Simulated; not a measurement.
# 1T-BiSeBr monolayer in a perpendicular field

Wanted: the out-of-plane response of the 1T-BiSeBr monolayer. A positive field points along +c.

Main program and level: unnamed code; plane-wave DFT, PBE-D3(BJ), built-in PAW.

Report form: the programs' logs are mostly left out.

## (1) Starting point

The cell holds 3 atoms: 1 Br, 1 Bi and 1 Se. Cell: a = 4.220 Å, b = 4.220 Å, c = 37.005 Å, α = 90.0°, β = 90.0°, γ = 120.0°. Vacuum lies along c.

## (2) Relaxation

The starting cell is a guess, so the in-plane lattice and the atoms are relaxed first, with the slab cut off from its images along the normal.

The input, input.yaml:

```yaml
crystal:
  lattice:
    - [4.22, 0.0, 0.0]
    - [-2.11, 3.654627204, 0.0]
    - [0.0, 0.0, 37.0051279199]
  atoms:
    - { symbol: Br, position: [0.6666666667, 0.3333333333, 0.4593957907] }
    - { symbol: Bi, position: [0.0, 0.0, 0.501722816] }
    - { symbol: Se, position: [0.3333333333, 0.6666666667, 0.5406042093] }
  periodic: [true, true, false]
kpoints:
  mp_grid: { grid: [12, 12, 1] }
hamiltonian:
  xc: pbe
  dispersion: d3bj
scf:
  occupations: { method: fermi_dirac, width: 0.05 }
  convergence: { dr2_threshold: 1.0e-09 }
relax:
  f_tol: 0.004
  max_steps: 90
  cell: {}
output:
  write_potential: true
  write_density: true
  volumetric_format: npy
```

On the command line:

```bash
$ dft run input.yaml --threads 2 --pin off --max-ram 3072MiB --backend cpu --events-out ev --progress --plain --runs-dir out
```

Wall time 3.5 min (2 threads of Intel Xeon at 2.50GHz (Skylake/Cascade Lake), shared host); peak memory 0.81 GiB.

The steps of the relaxation:

```tsv
step	energy less that of the first step (eV)	largest force component (eV/Å)	volume (Å³)
1	0.0000	1.5172	570.71
2	-0.2482	0.2074	573.14
3	-0.2516	0.2783	572.04
4	-0.2703	0.0446	561.40
5	-0.2794	0.0747	545.53
6	-0.2797	0.0175	544.43
7	-0.2797	0.0009	544.52
8*	-0.2792	0.0009	544.52
```

Relaxation steps marked * repeat the geometry before them on a plane-wave basis chosen anew for their cell, so energy and pressure can jump there.

Forces are held to the 6 operations that the run works with; a distortion that breaks them can't arise in this run.

```tsv
cell as run	before	after	change
a (Å)	4.220	4.122	-2.3 %
b (Å)	4.220	4.122	-2.3 %
```

The atoms that moved most (Å, along periodic axes as changes of fractional coordinates times the final cell, across vacuum about the mean position):

```tsv
atom	dx	dy	dz	length
Br1	0.000	0.000	-0.286	0.286
Se3	0.000	0.000	0.210	0.210
Bi2	0.000	0.000	0.075	0.075
```

Final coordinates:

```xyz
3
Lattice="4.1220 0.0000 0.0000 -2.0610 3.5698 0.0000 0.0000 0.0000 37.0051" Properties=species:S:1:pos:R:3
Br    2.0610    1.1899   16.7142
Bi    0.0000    0.0000   18.6417
Se    0.0000    2.3798   20.2156
```

The lattice constant a goes from 4.220 to 4.122 Å.

## (3) Atoms held, field 0, start network

A sawtooth potential applies the field, turning back in the middle of the vacuum. With the dipole correction the typed value is the field outside the slab. The induced dipole is small, so the SCF threshold is tight.

The cell differs from the one that the last finished run ended in (c 37.005 → 21.501 Å).

The input, input.yaml:

```yaml
crystal:
  lattice:
    - [4.1220173356, 0.0, 0.0]
    - [-2.0610086678, 3.5697717275, 0.0]
    - [0.0, 0.0, 21.5013784956]
  atoms:
    - { symbol: Br, position: [0.6666666667, 0.3333333333, 0.4185778136] }
    - { symbol: Bi, position: [0.0, 0.0, 0.508222866] }
    - { symbol: Se, position: [0.3333333333, 0.6666666667, 0.5814221864] }
kpoints:
  mp_grid: { grid: [12, 12, 1] }
  band_path:
    path: [[0, 0, 0], [0.5, 0, 0], [0.33333333, 0.33333333, 0], [0, 0, 0]]
    npoints: 16
hamiltonian:
  xc: pbe
  dispersion: d3bj
scf:
  occupations: { method: fermi_dirac, width: 0.02585 }
  convergence: { dr2_threshold: 1.0e-10 }
efield:
  axis: 3
  dipole_correction: true
  ramp_position: 0.97
  ramp_width: 0.06
  amplitude: 0
output:
  dos: { projected: true, e_range: [-6, 5] }
  write_potential: true
  write_density: true
  volumetric_format: npy
  elf: true
```

Run time: 28 s. Hardware: 2 threads; peak memory 0.61 GiB.

This step gave:

* gap on the k-mesh: 1.663 eV
* dipole along the normal: 0.02930 e·Å
* gap along the path: 1.654 eV
* smallest direct gap along the path: 2.015 eV
* step between the vacuum levels: -0.3603 eV
* ionisation energy, upper face: 6.148 eV
* electron affinity, upper face: 4.493 eV
* ionisation energy, lower face: 6.508 eV
* gap, the smaller of path and mesh: 1.654 eV

Running mean over a fixed 2.5 Å (it still follows the layers) of the planar mean; the ramp of the sawtooth is left out. Table of electron's electrostatic potential energy less the Fermi level by z:

z (Å), electron's electrostatic potential energy less the Fermi level (eV) and a bar from the least value:
```
      3.0       5.66 ##############################
      3.5       5.66 ##############################
      4.0       5.66 ##############################
      4.5       5.66 ##############################
      5.0       5.65 ##############################
      5.5       5.65 ##############################
      6.0       5.64 ##############################
      6.5       5.56 ##############################
      7.0       5.20 #############################
      7.5       3.67 #########################
      8.0       1.32 ###################
      8.5      -0.44 ###############
      9.0      -1.83 ############
      9.5      -4.34 ######
     10.0      -6.45 
     10.5      -6.60 
     11.0      -6.56 
     11.5      -6.64 
     12.0      -5.05 ####
     12.5      -1.98 ###########
     13.0       0.46 #################
     13.5       2.19 ######################
     14.0       3.62 #########################
     14.5       4.73 ############################
     15.0       5.17 #############################
     15.5       5.27 #############################
     16.0       5.29 #############################
     16.5       5.29 #############################
     17.0       5.29 #############################
     17.5       5.29 #############################
     18.0       5.30 #############################
     18.5       5.30 #############################
```

The density of states has structure finer than the step of the table below, so its rows give means over 0.25 eV, whole bins alone (the curve runs from -6 to 2.79 eV). Peaks (eV: height): -2.330: 9.36, -2.140: 10.0, -2.060: 11.2, -1.950: 12.5, -1.290: 4.57, -0.900: 4.55, 2.680: 7.28.

Density of states against energy, zero at the Fermi level of the run, which the smearing sets inside the gap; means over each step:

```tsv
energy (eV)	density of states (states/eV a cell)
-5.00	0
-4.75	1.63
-4.50	2.46
-4.25	1.82
-4.00	2.27
-3.75	2.63
-3.50	3.83
-3.25	3.52
-3.00	2.24
-2.75	1.79
-2.50	1.55
-2.25	6.21
-2.00	7.27
-1.75	2.80
-1.50	2.10
-1.25	3.04
-1.00	2.62
-0.75	0.182
-0.50	0
-0.25	0
0.00	0
0.25	0
0.50	0
0.75	0.00998
1.00	0.168
1.25	0.317
1.50	0.819
1.75	2.36
2.00	2.23
2.25	2.80
2.50	2.61
```

Projected DOS per atom over height of the atomic layer and energy from the Fermi level. Layers: Br Bi Se from below.

Ten even steps from '_' (0.00 states/eV) to '@' (3.12 states/eV), each cell a mean:
```
..##--
__++::
__==..
__..__
______
______
______
______
______
....==
::..==
++__**
@@__%%
--__..
==....
**--::
--::..
::::..
::::::
______
______
______
```
Columns: height of the atomic layer (Å) from 9 to 12.5 (not evenly spaced); rows upwards: energy from the Fermi level (eV) from -5.96 to 2.77.

The electronic bands at the labelled points (eV, zero at the Fermi level of the run, which the smearing sets inside the gap):

```tsv
point	band 16	band 17	band 18	band 19	band 20	band 21	band 22	band 23
Γ	-2.20	-1.53	-1.53	-1.22	0.80	2.08	2.08	4.81
halfway	-2.82	-2.15	-1.71	-1.10	1.58	2.69	2.81	5.35
M	-3.28	-2.20	-1.88	-1.68	1.73	2.97	3.10	4.99
halfway	-3.54	-2.24	-2.09	-1.36	2.39	2.66	3.26	5.59
K	-4.00	-2.30	-2.08	-1.29	2.47	2.88	3.51	6.84
halfway	-2.80	-2.20	-1.96	-0.97	2.11	2.38	2.95	5.59
Γ	-2.20	-1.53	-1.53	-1.22	0.80	2.08	2.08	4.81
```

ELF in the ca plane at fractional y = 0.000, with atoms of Bi within 0.2 Å of it. It is the smooth field of the valence electrons, not physical close to the nuclei.

Ten even steps from '0' (0.00) to '9' (0.79), each cell a mean:
```
00000000000000000000135411353100000000000000
00000000000000000001124554543211000000000000
00000000000000001244322454434443210000000000
00000000000000013678752223356776421000000000
00000000000000125799974111368888642000000000
00000000000000135899984101468888742000000000
00000000000000024789863112357887531000000000
00000000000000012466532344345665310000000000
00000000000000000122123555433322100000000000
00000000000000000000135532443110000000000000
00000000000000000000145413253100000000000000
```
Columns run along c (16.0 Å, from fractional 0.09 to 0.84 of the cell), rows up along a (4.1 Å). Atoms in or near the plane, at fractional coordinates: Bi at (0.51, 0.00).

Electrostatic potential energy in the ca plane at fractional y = 0.000, with atoms of Bi within 0.2 Å of it. With pseudopotentials it is smooth inside the atoms' cores, unlike the true potential.

Ten even steps from '0' (-39 eV) to '9' (4 eV), each cell a mean:
```
99999999999999999999984000027899999999999999
99999999999999999999986300158999999999999999
99999999999999999999998755678999999999999999
99999999999999999999999888888999999999999999
99999999999999999998899999998889999999999999
99999999999999999998899999998889999999999999
99999999999999999999999988888899999999999999
99999999999999999999998877788999999999999999
99999999999999999999987521468999999999999999
99999999999999999999985100037899999999999999
99999999999999999999984000016899999999999999
```
Columns run along c (16.0 Å, from fractional 0.09 to 0.84 of the cell; values clipped at the 3rd and 97th percentile), rows up along a (4.1 Å). Atoms in or near the plane, at fractional coordinates: Bi at (0.51, 0.00).

Valence density in the ca plane at fractional y = 0.000, with atoms of Bi within 0.2 Å of it. It is the smooth field of the valence electrons, not physical close to the nuclei.

Values in e/Å³, 6 rows by 16 columns, each cell a mean:
```
0.0 0.0 0.0 0.0 0.0 0.0 0.0 0.1 2.1 3.6 0.2 0.0 0.0 0.0 0.0 0.0
0.0 0.0 0.0 0.0 0.0 0.0 0.1 0.1 0.3 0.5 0.2 0.1 0.0 0.0 0.0 0.0
0.0 0.0 0.0 0.0 0.0 0.0 0.1 0.2 0.1 0.1 0.2 0.1 0.0 0.0 0.0 0.0
0.0 0.0 0.0 0.0 0.0 0.0 0.1 0.2 0.1 0.1 0.2 0.1 0.0 0.0 0.0 0.0
0.0 0.0 0.0 0.0 0.0 0.0 0.0 0.1 0.6 1.0 0.2 0.0 0.0 0.0 0.0 0.0
0.0 0.0 0.0 0.0 0.0 0.0 0.0 0.1 2.8 4.7 0.3 0.0 0.0 0.0 0.0 0.0
```
Columns run along c (16.0 Å, from fractional 0.09 to 0.84 of the cell), rows up along a (4.1 Å). Atoms in or near the plane, at fractional coordinates: Bi at (0.51, 0.00).

The gap is 1.65 eV, with the valence edge 6.15 eV and the conduction edge 4.49 eV under the upper vacuum level. Spin-orbit coupling, left out in this run, matters for the bands of elements this heavy.

## (4) Single point, field 0.1 V/Å

Changes to input.yaml since step 3:

```diff
@@ -23,7 +23,6 @@
   dipole_correction: true
-  ramp_position: 0.97
-  ramp_width: 0.06
-  amplitude: 0
+  ramp_position: 0.9302
+  ramp_width: 0.1395
+  amplitude: 0.1
 output:
-  dos: { projected: true, e_range: [-6, 5] }
   write_potential: true
@@ -31,2 +30 @@
   volumetric_format: npy
-  elf: true
```

Elapsed: 28 s, on 2 threads; peak memory 0.58 GiB.

The dipole is 0.0724 e·Å, 0.0431 e·Å from its value without field, and the gap 1.648 eV.

## (5) Single point, field -0.1 V/Å

Changes to input.yaml since step 4:

```diff
@@ -25,3 +25,3 @@
   ramp_width: 0.1395
-  amplitude: 0.1
+  amplitude: -0.1
 output:
```

Elapsed: 28 s, on 2 threads; peak memory 0.57 GiB; 54 s of CPU time.

The dipole is -0.0139 e·Å, -0.0431 e·Å from its value without field, and the gap 1.661 eV.

## (6) Response, atoms held

This step: plane-wave DFT, PBE-D3(BJ), built-in PAW; response to a field along the normal, atoms held.

The dipoles give the slope, and the difference of two potentials shows where the field is screened.

Numbers from this step:

| Item | Value |
| --- | --- |
| equivalent conductor thickness p/(ε₀AE) | 5.304 Å |
| distance between the outer atoms | 3.501 Å |

Table of dipole of the cell by applied field:

```tsv
applied field (V/Å)	dipole of the cell (e·Å)
-0.1000	-0.0139
0.0000	0.0293
0.1000	0.0724
```

Local field over the applied field, running mean. From the potentials at -0.1 and 0.1 V/Å; running mean over 2.5 Å. Table of local field over applied field by z:

z (Å), local field over applied field and a bar:
```
     4.03      1.000 ##############################
     4.33      1.000 ##############################
     4.78      0.999 ##############################
     5.08      0.998 ##############################
     5.52      0.993 ##############################
     5.82      0.986 ##############################
     6.27      0.962 #############################
     6.57      0.930 ############################
     6.87      0.879 ##########################
     7.32      0.764 #######################
     7.62      0.670 ####################
     8.06      0.518 ###############
     8.36      0.416 ############
     8.81      0.276 #######
     9.11      0.201 #####
     9.41      0.146 ###
     9.85      0.100 ##
    10.15      0.080 #
    10.60      0.057 
    10.90      0.050 
    11.35      0.048 
    11.65      0.055 
    12.09      0.089 #
    12.39      0.140 ###
    12.69      0.217 #####
    13.14      0.364 ##########
    13.44      0.470 #############
    13.89      0.628 ##################
    14.18      0.727 #####################
    14.63      0.851 #########################
    14.93      0.909 ###########################
    15.23      0.947 ############################
    15.68      0.978 #############################
    15.98      0.989 ##############################
    16.42      0.996 ##############################
    16.72      0.998 ##############################
    17.17      0.999 ##############################
    17.47      1.000 ##############################
```

Electrons, planar mean, per unit field. Induced electron density against z:

```tsv
z (Å)	induced electron density (e/Å³ per V/Å)
4.5	2.0e-6
5.0	7.5e-6
5.5	2.6e-5
6.0	9.0e-5
6.5	2.9e-4
7.0	8.2e-4
7.5	0.00204
8.0	0.00343
8.5	0.00234
9.0	8.8e-4
9.5	3.8e-4
10.0	-2.8e-4
10.5	3.6e-5
11.0	7.7e-4
11.5	3.7e-4
12.0	-6.9e-4
12.5	-0.00100
13.0	-0.00216
13.5	-0.00338
14.0	-0.00230
14.5	-0.00104
15.0	-4.1e-4
15.5	-1.4e-4
16.0	-4.8e-5
16.5	-1.5e-5
17.0	-4.7e-6
```

The smaller of the gaps on the path and on the k-mesh, counted as 0 under 0.03 eV. Gap against applied field:

```tsv
applied field (V/Å)	gap (eV)
-0.1000	1.66
0.0000	1.65
0.1000	1.65
```

By hand: between -0.1 and 0.1 V/Å the dipole changes by 0.08627 e·Å, a slope of 0.4313 e·Å²/V. A perfect conductor of thickness t has p = ε₀AEt, so t = 180.95 × 0.4313 / 14.715 = 5.30 Å (e/ε₀ = 180.95 V·Å, A in Å²).

The induced dipole is that of a conductor 5.30 Å thick.

## (7) Outcome

```json
{"gap without field": "1.65 eV", "ionisation energy, upper face": "6.15 eV", "electron affinity, upper face": "4.49 eV", "step between the vacuum levels": "-0.360 eV", "equivalent conductor thickness, atoms held": "5.30 Å"}
```

**Reading.** The induced dipole equals that of a perfect conductor 5.30 Å thick, while the outer atoms lie 3.50 Å apart; an out-of-plane ε follows only once a thickness t is chosen, by 1 − 1/ε = 5.30 Å / t. The two faces differ: the vacuum level above lies 0.36 eV lower than the one below. The gap stays within 0.01 eV of 1.65 eV over the fields run, up to 0.1 V/Å in size. Semilocal functionals give gaps that are too small, and excitons are not included. Spin-orbit coupling is left out, which matters for the bands of elements this heavy.

[Logs are printed without paths, hosts, clocks, repeated set-up lines and the standing remarks that a program may print on its own settings, such as how far it seeks lower states.]

[Hosts, paths, dates, database ids (printed as entryN), source tags and the programs' standing remarks are cut or masked in the printed files.]

[Maps of the electrostatic potential energy from the program leave out the sawtooth potential of an applied field or a dipole correction, so their vacuum need not be flat; planar profiles and work functions include it.]

[The density of states shown here was stored with 400 of the rows of the run's finer table, so its peaks can read low, often by over a quarter, or be missed, and its means over a window can be off by a tenth or more.]
